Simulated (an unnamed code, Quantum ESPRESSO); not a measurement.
# Li(110), 5 layers, one monolayer of Al on hollow sites: vacuum level and surface dipole, part 3 of 6

Wanted: work functions and the surface dipole of Li(110), 5 layers, one monolayer of Al on hollow sites at several levels, with their cost.

Quantum ESPRESSO 7.5; plane-wave DFT, PBE, GBRV ultrasoft pseudopotentials; geometry and cross-check by the unnamed code with PAW datasets.

So far. Step 4 (Potential by pp.x): The vacuum is flat to 0.7 meV/Å, so its level is well defined. Inside the slab the curve depends on the local part of the pseudopotentials; only the vacuum level has a meaning of its own. Step 5 (Planar and running averages): Where the running mean is not flat inside, average.x's window, rounded to the grid, doesn't match the spacings there.

**6. Valence density**

plot_num = 0 writes the valence density.

rho.in

```
&inputpp
  prefix = 'scf'
  outdir = './out'
  filplot = 'rho.dat'
  plot_num = 0
/
```

Run with:

```sh
$ OMP_NUM_THREADS=1 mpirun -n 2 pp.x -in rho.in > rho.out
```

Log:

```text
[banner, memory and clock lines left out]
Program POST-PROC v.7.5 starts

          URL

     ./out/scf.save/

     IMPORTANT: XC functional enforced from input :
     Exchange-correlation= PBE
                           (   1   4   3   4   0   0   0)
     Any further DFT definition will be discarded
     Please, verify this is what you really want

     negative rho (up, down):  6.344E-05 0.000E+00

     Adding external electric field

     Computed dipole along edir(3) :
        Dipole               -0.0954 Ry au,         -0.2425 Debye
        Dipole field         -0.0007 Ry au,

        Potential amp.        0.0748 Ry
        Total length         52.3763 bohr

     Calling punch_plot, plot_num =   0
     Writing data to file  rho.dat
     Message from routine chdens:
     namelist plot not found or invalid, exiting
```

Hardware: 2 MPI ranks of Arm Neoverse V2, shared host.

Read from the output:

```
electrons by integration : 18.00 e
```

The valence density, planar mean oscillates, so the rows of the table below give means over windows of 2.43 Å about each position, cut where the curve ends. Its maxima inside the range that stand out by 2 % of the span (Å: e/Å³): 8.3: 0.521, 10.7: 0.514, 13.3: 0.507, 15.6: 0.506, 18.1: 0.508, 20.2: 0.165. Its minima: 9.8: 0.0505, 12.2: 0.0508, 14.2: 0.0524, 17.1: 0.0491, 18.7: 0.0848.

Mean over planes. Table of valence density, planar mean by z; means over each step:

| z (Å) | valence density, planar mean (e/Å³) |
| --- | --- |
| 1.22 | 7.2e-7 |
| 3.65 | 1.0e-4 |
| 6.08 | 0.00749 |
| 8.51 | 0.140 |
| 10.94 | 0.142 |
| 13.37 | 0.143 |
| 15.80 | 0.143 |
| 18.23 | 0.163 |
| 20.66 | 0.116 |
| 23.09 | 0.00484 |
| 25.52 | 1.5e-5 |

Valence density in the ca plane at fractional y = 0.000, with atoms of Li within 0.2 Å of it. It is the smooth field of the valence electrons, not physical close to the nuclei.

Values in units of 1e0 e/Å³, 5 rows by 16 columns, each cell a mean:
```
0.0 0.3 1.6 0.1 0.1 0.1 1.2 1.9 0.1 0.1 0.0 0.0 0.0 0.0 0.0 0.0
0.1 0.1 0.1 0.1 0.1 0.1 0.1 0.1 0.1 0.1 0.0 0.0 0.0 0.0 0.0 0.0
0.1 0.1 0.1 0.1 0.1 0.1 0.0 0.1 0.1 0.2 0.1 0.0 0.0 0.0 0.0 0.0
0.1 0.1 0.1 0.1 0.1 0.1 0.1 0.1 0.1 0.1 0.1 0.0 0.0 0.0 0.0 0.0
0.0 0.8 4.1 0.1 0.1 0.1 1.3 1.9 0.1 0.1 0.0 0.0 0.0 0.0 0.0 0.0
```
Columns run along c (16.0 Å, from fractional 0.39 to 0.94 of the cell), rows up along a (3.0 Å). Atoms in or near the plane, at fractional coordinates: Li at (0.46, 0.00), Li at (0.63, 0.97).

The density integrates to 18.000 electrons, as the 18 of the input ask.

**7. Projected density of states**

Projections on atomic orbitals tell which layers and orbitals hold the states near the zero of energy.

pdos.in

```
&projwfc
  prefix = 'scf'
  outdir = './out'
  filpdos = 'pdos'
  Emin = -8.991
  Emax = 3.009
  DeltaE = 0.1
  ngauss = 0
  degauss = 0.01
/
```

Run with:

```sh
$ OMP_NUM_THREADS=1 mpirun -n 2 projwfc.x -in pdos.in > pdos.out
```

Log:

```text
[banner, memory and clock lines left out]
Program PROJWFC v.7.5 starts

          URL

     ./out/scf.save/

     IMPORTANT: XC functional enforced from input :
     Exchange-correlation= PBE
                           (   1   4   3   4   0   0   0)
     Any further DFT definition will be discarded
     Please, verify this is what you really want

     negative rho (up, down):  6.344E-05 0.000E+00

     Adding external electric field

     Computed dipole along edir(3) :
        Dipole               -0.0954 Ry au,         -0.2425 Debye
        Dipole field         -0.0007 Ry au,

        Potential amp.        0.0748 Ry
        Total length         52.3763 bohr

     Gaussian broadening (read from input): ngauss,degauss=   0    0.010000

     Calling projwave ....

  Problem Sizes
  natomwfc =           29
  nbnd     =           13
  nkstot   =           34
  npwx     =         3668
  nkb      =           54

     Atomic states used for projection
     (read from pseudopotential files):

     state #   1: atom   1 (Li ), wfc  1 (l=0 m= 1)
     state #   2: atom   1 (Li ), wfc  2 (l=0 m= 1)
     state #   3: atom   1 (Li ), wfc  3 (l=1 m= 1)
     state #   4: atom   1 (Li ), wfc  3 (l=1 m= 2)
     state #   5: atom   1 (Li ), wfc  3 (l=1 m= 3)
     state #   6: atom   2 (Li ), wfc  1 (l=0 m= 1)
     state #   7: atom   2 (Li ), wfc  2 (l=0 m= 1)
     state #   8: atom   2 (Li ), wfc  3 (l=1 m= 1)
     state #   9: atom   2 (Li ), wfc  3 (l=1 m= 2)
     state #  10: atom   2 (Li ), wfc  3 (l=1 m= 3)
     state #  11: atom   3 (Li ), wfc  1 (l=0 m= 1)
     state #  12: atom   3 (Li ), wfc  2 (l=0 m= 1)
     state #  13: atom   3 (Li ), wfc  3 (l=1 m= 1)
     state #  14: atom   3 (Li ), wfc  3 (l=1 m= 2)
     state #  15: atom   3 (Li ), wfc  3 (l=1 m= 3)
     state #  16: atom   4 (Li ), wfc  1 (l=0 m= 1)
     state #  17: atom   4 (Li ), wfc  2 (l=0 m= 1)
     state #  18: atom   4 (Li ), wfc  3 (l=1 m= 1)
     state #  19: atom   4 (Li ), wfc  3 (l=1 m= 2)
     state #  20: atom   4 (Li ), wfc  3 (l=1 m= 3)
     state #  21: atom   5 (Li ), wfc  1 (l=0 m= 1)
     state #  22: atom   5 (Li ), wfc  2 (l=0 m= 1)
     state #  23: atom   5 (Li ), wfc  3 (l=1 m= 1)
     state #  24: atom   5 (Li ), wfc  3 (l=1 m= 2)
     state #  25: atom   5 (Li ), wfc  3 (l=1 m= 3)
     state #  26: atom   6 (Al ), wfc  1 (l=0 m= 1)
     state #  27: atom   6 (Al ), wfc  2 (l=1 m= 1)
     state #  28: atom   6 (Al ), wfc  2 (l=1 m= 2)
     state #  29: atom   6 (Al ), wfc  2 (l=1 m= 3)

[... projections of each state ...]
Lowdin Charges:

     Atom #   1: total charge =   2.9696, s =  2.2970,
     Atom #   1: total charge =   2.9696, p =  0.6727, pz=  0.1328, px=  0.2704, py=  0.2695,
     Atom #   2: total charge =   3.0230, s =  2.2235,
     Atom #   2: total charge =   3.0230, p =  0.7995, pz=  0.2810, px=  0.2613, py=  0.2571,
     Atom #   3: total charge =   3.0015, s =  2.2213,
     Atom #   3: total charge =   3.0015, p =  0.7802, pz=  0.2605, px=  0.2685, py=  0.2512,
     Atom #   4: total charge =   2.9991, s =  2.2220,
     Atom #   4: total charge =   2.9991, p =  0.7772, pz=  0.2542, px=  0.2595, py=  0.2634,
     Atom #   5: total charge =   3.2076, s =  2.2281,
     Atom #   5: total charge =   3.2076, p =  0.9795, pz=  0.3542, px=  0.2994, py=  0.3259,
     Atom #   6: total charge =   2.7609, s =  1.0669,
     Atom #   6: total charge =   2.7609, p =  1.6940, pz=  0.4992, px=  0.6226, py=  0.5723,
     Spilling Parameter:   0.0021
```

This step gave:

```
spilling of the projection : 0.0021
```

Projected DOS an atom over height of the atomic layer and energy from the Fermi level. Columns are the atomic layers from the bottom up.

Ten even steps from '0' (0.00 states/eV) to '9' (0.86 states/eV), each cell a mean:
```
744436
955546
766648
545537
434336
443349
344435
232322
222224
122123
011125
000001
000013
000002
000015
000002
000002
000014
000001
000013
000000
000000
```
Columns: height of the atomic layer (Å) from 8.3 to 20.2 (not evenly spaced); rows upwards: energy from the Fermi level (eV) from -8.00 to 1.10.

The atomic orbitals miss 0.2 % of the occupied states; for empty states the projections can miss much more.

**8. Ground state: open boundaries by the effective screening medium**

Open boundaries by another road: assume_isolated = 'esm' with bc1, the slab centred on z = 0.

esm.in

```
&control
  prefix = 'esm'
  outdir = './out'
  pseudo_dir = './pseudo'
  calculation = 'scf'
  tprnfor = .true.
/
&system
  ibrav = 0
  nat = 6
  ntyp = 2
  ecutwfc = 40
  ecutrho = 200
  occupations = 'smearing'
  smearing = 'mv'
  degauss = 0.02
  assume_isolated = 'esm'
  esm_bc = 'bc1'
/
&electrons
  conv_thr = 1e-07
  mixing_beta = 0.4
  electron_maxstep = 120
  mixing_mode = 'local-TF'
/
ATOMIC_SPECIES
  Li  6.9400  li_pbe_v1.4.uspp.F.UPF
  Al  26.9815  al_pbe_v1.uspp.F.UPF
CELL_PARAMETERS angstrom
  2.46780266630000 -1.74500000000000 0.00000000000000
  2.46780266630000 1.74500000000000 0.00000000000000
  0.00000000000000 0.00000000000000 28.87121066540000
ATOMIC_POSITIONS crystal
  Li  0.000000000000 0.000000000000 -0.206897640322
  Li  0.500000000000 0.500000000000 -0.121421395622
  Li  0.000000000000 0.000000000000 -0.035945151022
  Li  0.484532965065 0.484532965065 0.047262279879
  Li  -0.025977830422 -0.025977830422 0.131884854796
  Al  0.391323315581 0.391323315581 0.206897640322
K_POINTS automatic
  8 8 1 0 0 0
```

Run with:

```sh
$ OMP_NUM_THREADS=1 mpirun -n 2 pw.x -nk 2 -in esm.in > esm.out
```

Log:

```text
[banner, memory and clock lines left out]
Program PWSCF v.7.5 starts
[citation notice left out]

[...]
Message from routine setup:
[...]
bravais-lattice index     =            0
     lattice parameter (alat)  =       5.7116  a.u.
     unit-cell volume          =    1678.0212 (a.u.)^3
     number of atoms/cell      =            6
     number of atomic types    =            2
     number of electrons       =        18.00
     number of Kohn-Sham states=           13
     kinetic-energy cutoff     =      40.0000  Ry
     charge density cutoff     =     200.0000  Ry
     scf convergence threshold =      1.0E-07
     mixing beta               =       0.4000
     number of iterations used =            8  local-TF  mixing
     Exchange-correlation= SLA  PW   PBE  PBE
                           (   1   4   3   4   0   0   0)

     Effective Screening Medium Method
     Boundary Conditions: Vacuum-Slab-Vacuum
     total charge in unit cell        =   0.0000
     grid points for fit at edges     =        4

[...]
PseudoPot. # 1 for Li read from file:
     ./pseudo/li_pbe_v1.4.uspp.F.UPF
     Pseudo is Ultrasoft, Zval =  3.0
     Generated by new atomic code, or converted to UPF format
     Using radial grid of  751 points,  5 beta functions with:
                l(1) =   0
                l(2) =   0
                l(3) =   0
                l(4) =   1
                l(5) =   1
     Q(r) pseudized with 10 coefficients,  rinner =    1.150   1.150   1.150

     PseudoPot. # 2 for Al read from file:
     ./pseudo/al_pbe_v1.uspp.F.UPF
     Pseudo is Ultrasoft + core correction, Zval =  3.0
     Generated by new atomic code, or converted to UPF format
     Using radial grid of  893 points,  3 beta functions with:
                l(1) =   0
                l(2) =   1
                l(3) =   2
     Q(r) pseudized with  8 coefficients,  rinner =    0.900   0.900   0.900
                                                       0.900   0.900

     atomic species   valence    mass     pseudopotential
     Li                3.00     6.94000     Li( 1.00)
     Al                3.00    26.98150     Al( 1.00)

      2 Sym. Ops. (no inversion) found

[...]
number of k points=    21  Marzari-Vanderbilt smearing, width (Ry)=  0.0200
[...]
Dense  grid:    80083 G-vectors     FFT dimensions: (  25,  25, 250)

     Smooth grid:    57473 G-vectors     FFT dimensions: (  24,  24, 225)

     Initial potential from superposition of free atoms

     starting charge      15.7438, renormalised to      18.0000

     negative rho (up, down):  1.332E-04 0.000E+00
     Starting wfcs are   29 randomized atomic wfcs

     Self-consistent Calculation

     iteration #  1     ecut=    40.00 Ry     beta= 0.40
     Davidson diagonalization with overlap
     c_bands:  1 eigenvalues not converged
     ethr =  1.00E-02,  avg # of iterations =  6.2

     negative rho (up, down):  4.874E-02 0.000E+00

     total energy              =     -92.01584116 Ry
     estimated scf accuracy    <     115.11881804 Ry

     iteration #  2     ecut=    40.00 Ry     beta= 0.40
[...]
negative rho (up, down):  3.452E-01 0.000E+00

[...]
total energy              =     -79.51744475 Ry
     estimated scf accuracy    <     102.77490685 Ry

     iteration #  3     ecut=    40.00 Ry     beta= 0.40
[...]
c_bands:  2 eigenvalues not converged
     c_bands:  1 eigenvalues not converged
     c_bands:  2 eigenvalues not converged
     c_bands:  1 eigenvalues not converged
     c_bands:  1 eigenvalues not converged
[...]
negative rho (up, down):  1.373E-01 0.000E+00

[...]
total energy              =     -81.23149200 Ry
     estimated scf accuracy    <      53.80608971 Ry

     iteration #  4     ecut=    40.00 Ry     beta= 0.40
[...]
negative rho (up, down):  2.638E+00 0.000E+00

[...]
total energy              =     -53.90375571 Ry
     estimated scf accuracy    <      54.89385416 Ry

     iteration #  5     ecut=    40.00 Ry     beta= 0.40
[...]
c_bands:  1 eigenvalues not converged
     c_bands:  1 eigenvalues not converged
     c_bands:  2 eigenvalues not converged
[...]
negative rho (up, down):  2.106E-01 0.000E+00

[...]
total energy              =     -66.09987764 Ry
     estimated scf accuracy    <     396.18527295 Ry

     iteration #  6     ecut=    40.00 Ry     beta= 0.40
[...]
c_bands:  2 eigenvalues not converged
[...]
negative rho (up, down):  1.186E-01 0.000E+00

[...]
total energy              =     -75.52900735 Ry
     estimated scf accuracy    <      62.47031531 Ry

[...]
iteration # 66     ecut=    40.00 Ry     beta= 0.40
[...]
negative rho (up, down):  6.949E-05 0.000E+00

[...]
total energy              =     -79.00345255 Ry
     estimated scf accuracy    <       0.00000120 Ry

     iteration # 67     ecut=    40.00 Ry     beta= 0.40
[...]
negative rho (up, down):  7.673E-05 0.000E+00

[...]
total energy              =     -79.00345266 Ry
     estimated scf accuracy    <       0.00000013 Ry

     iteration # 68     ecut=    40.00 Ry     beta= 0.40
[...]
c_bands:  1 eigenvalues not converged
[...]
negative rho (up, down):  7.422E-05 0.000E+00

[...]
total energy              =     -79.00345488 Ry
     estimated scf accuracy    <       0.00000013 Ry

     iteration # 69     ecut=    40.00 Ry     beta= 0.40
[...]
negative rho (up, down):  6.358E-05 0.000E+00

[...]
End of self-consistent calculation

          k = 0.0000 0.0000 0.0000 (  7183 PWs)   bands (ev):

   -50.8451 -50.4228 -50.3762 -50.3464 -50.1306 -11.0148  -7.1869  -6.7751
    -6.1251  -5.3290  -4.4016  -3.6350  -0.8802

          k = 0.0765 0.1083 0.0000 (  7203 PWs)   bands (ev):

   -50.8440 -50.4216 -50.3749 -50.3453 -50.1294 -10.7386  -6.9688  -6.5555
    -5.9018  -5.0967  -4.1519  -3.3567  -0.6591

[...]
the Fermi energy is    -3.7912 ev

!    total energy              =     -79.00345805 Ry
     estimated scf accuracy    <       0.00000001 Ry
     smearing contrib. (-TS)   =      -0.00020366 Ry
     internal energy E=F+TS    =     -79.00325439 Ry

     The total energy is F=E-TS. E is the sum of the following terms:
     one-electron contribution =    1146.00034270 Ry
     hartree contribution      =    -581.43272795 Ry
     xc contribution           =     -20.96130590 Ry
     ewald contribution        =    -622.60956324 Ry

     convergence has been achieved in  69 iterations

     negative rho (up, down):  6.358E-05 0.000E+00

     Forces acting on atoms (cartesian axes, Ry/au):

     atom    1 type  1   force =    -0.00000094   -0.00000000    0.00378840
     atom    2 type  1   force =     0.00000607   -0.00000000   -0.00204958
     atom    3 type  1   force =    -0.00001313    0.00000000   -0.00189091
     atom    4 type  1   force =    -0.00006135    0.00000000    0.00001212
     atom    5 type  1   force =    -0.00005891    0.00000000    0.00014967
     atom    6 type  2   force =     0.00012825    0.00000000    0.00002898

     Total force =     0.004709     Total SCF correction =     0.000162

[...]
```

This step gave:

* free energy: -1074.8968 eV
* Fermi energy: -3.791 eV
* vacuum line at the lower end of the cell, over the Fermi level: 3.252 eV
* vacuum line at the upper end of the cell, over the Fermi level: 4.330 eV

The potential energy, planar mean oscillates, so the rows of the table below give means over windows of 2.42 Å about each position, cut where the curve ends. Its maxima inside the range that stand out by 2 % of the span (Å: eV): -4.7: 1.85, -2.3: 1.86, 0.1: 1.72, 2.5: 1.74, 4.7: 0.742. Its minima: -6.0: -2.74, -3.5: -2.44, -1.0: -2.36, 1.4: -2.37, 3.8: -2.15, 6.0: -11.0.

Electrostatic potential energy of an electron; zero at the Fermi level. The potential energy, planar mean by z; means over each step:

| z (Å) | potential energy, planar mean (eV) |
| --- | --- |
| -13.23 | 3.25 |
| -10.81 | 3.25 |
| -8.39 | 2.91 |
| -5.97 | -0.481 |
| -3.55 | -0.219 |
| -1.13 | -0.173 |
| 1.29 | -0.209 |
| 3.71 | -0.227 |
| 6.13 | -4.42 |
| 8.55 | 4.04 |
| 10.97 | 4.33 |
| 13.39 | 4.33 |

The vacuum levels are read from the outermost 0.7 Å of the cell on either side.

The run needed 69 iterations to bring the estimated error under 1e-07 Ry; the largest force on any atom, held or free, is 0.10 eV/Å.

The upper level is 4.330 eV against 4.323 eV from the periodic run.

(Continued in part 4 of 6.)

[Logs are printed without paths, hosts, clocks, repeated set-up lines and the standing remarks that a program may print on its own settings, such as how far it seeks lower states.]

[Hosts, paths, dates, database ids (printed as entryN), source tags and the programs' standing remarks are cut or masked in the printed files.]

[Maps of the electrostatic potential energy from the unnamed code leave out the sawtooth potential of an applied field or a dipole correction, so their vacuum need not be flat; planar profiles and work functions include it.]
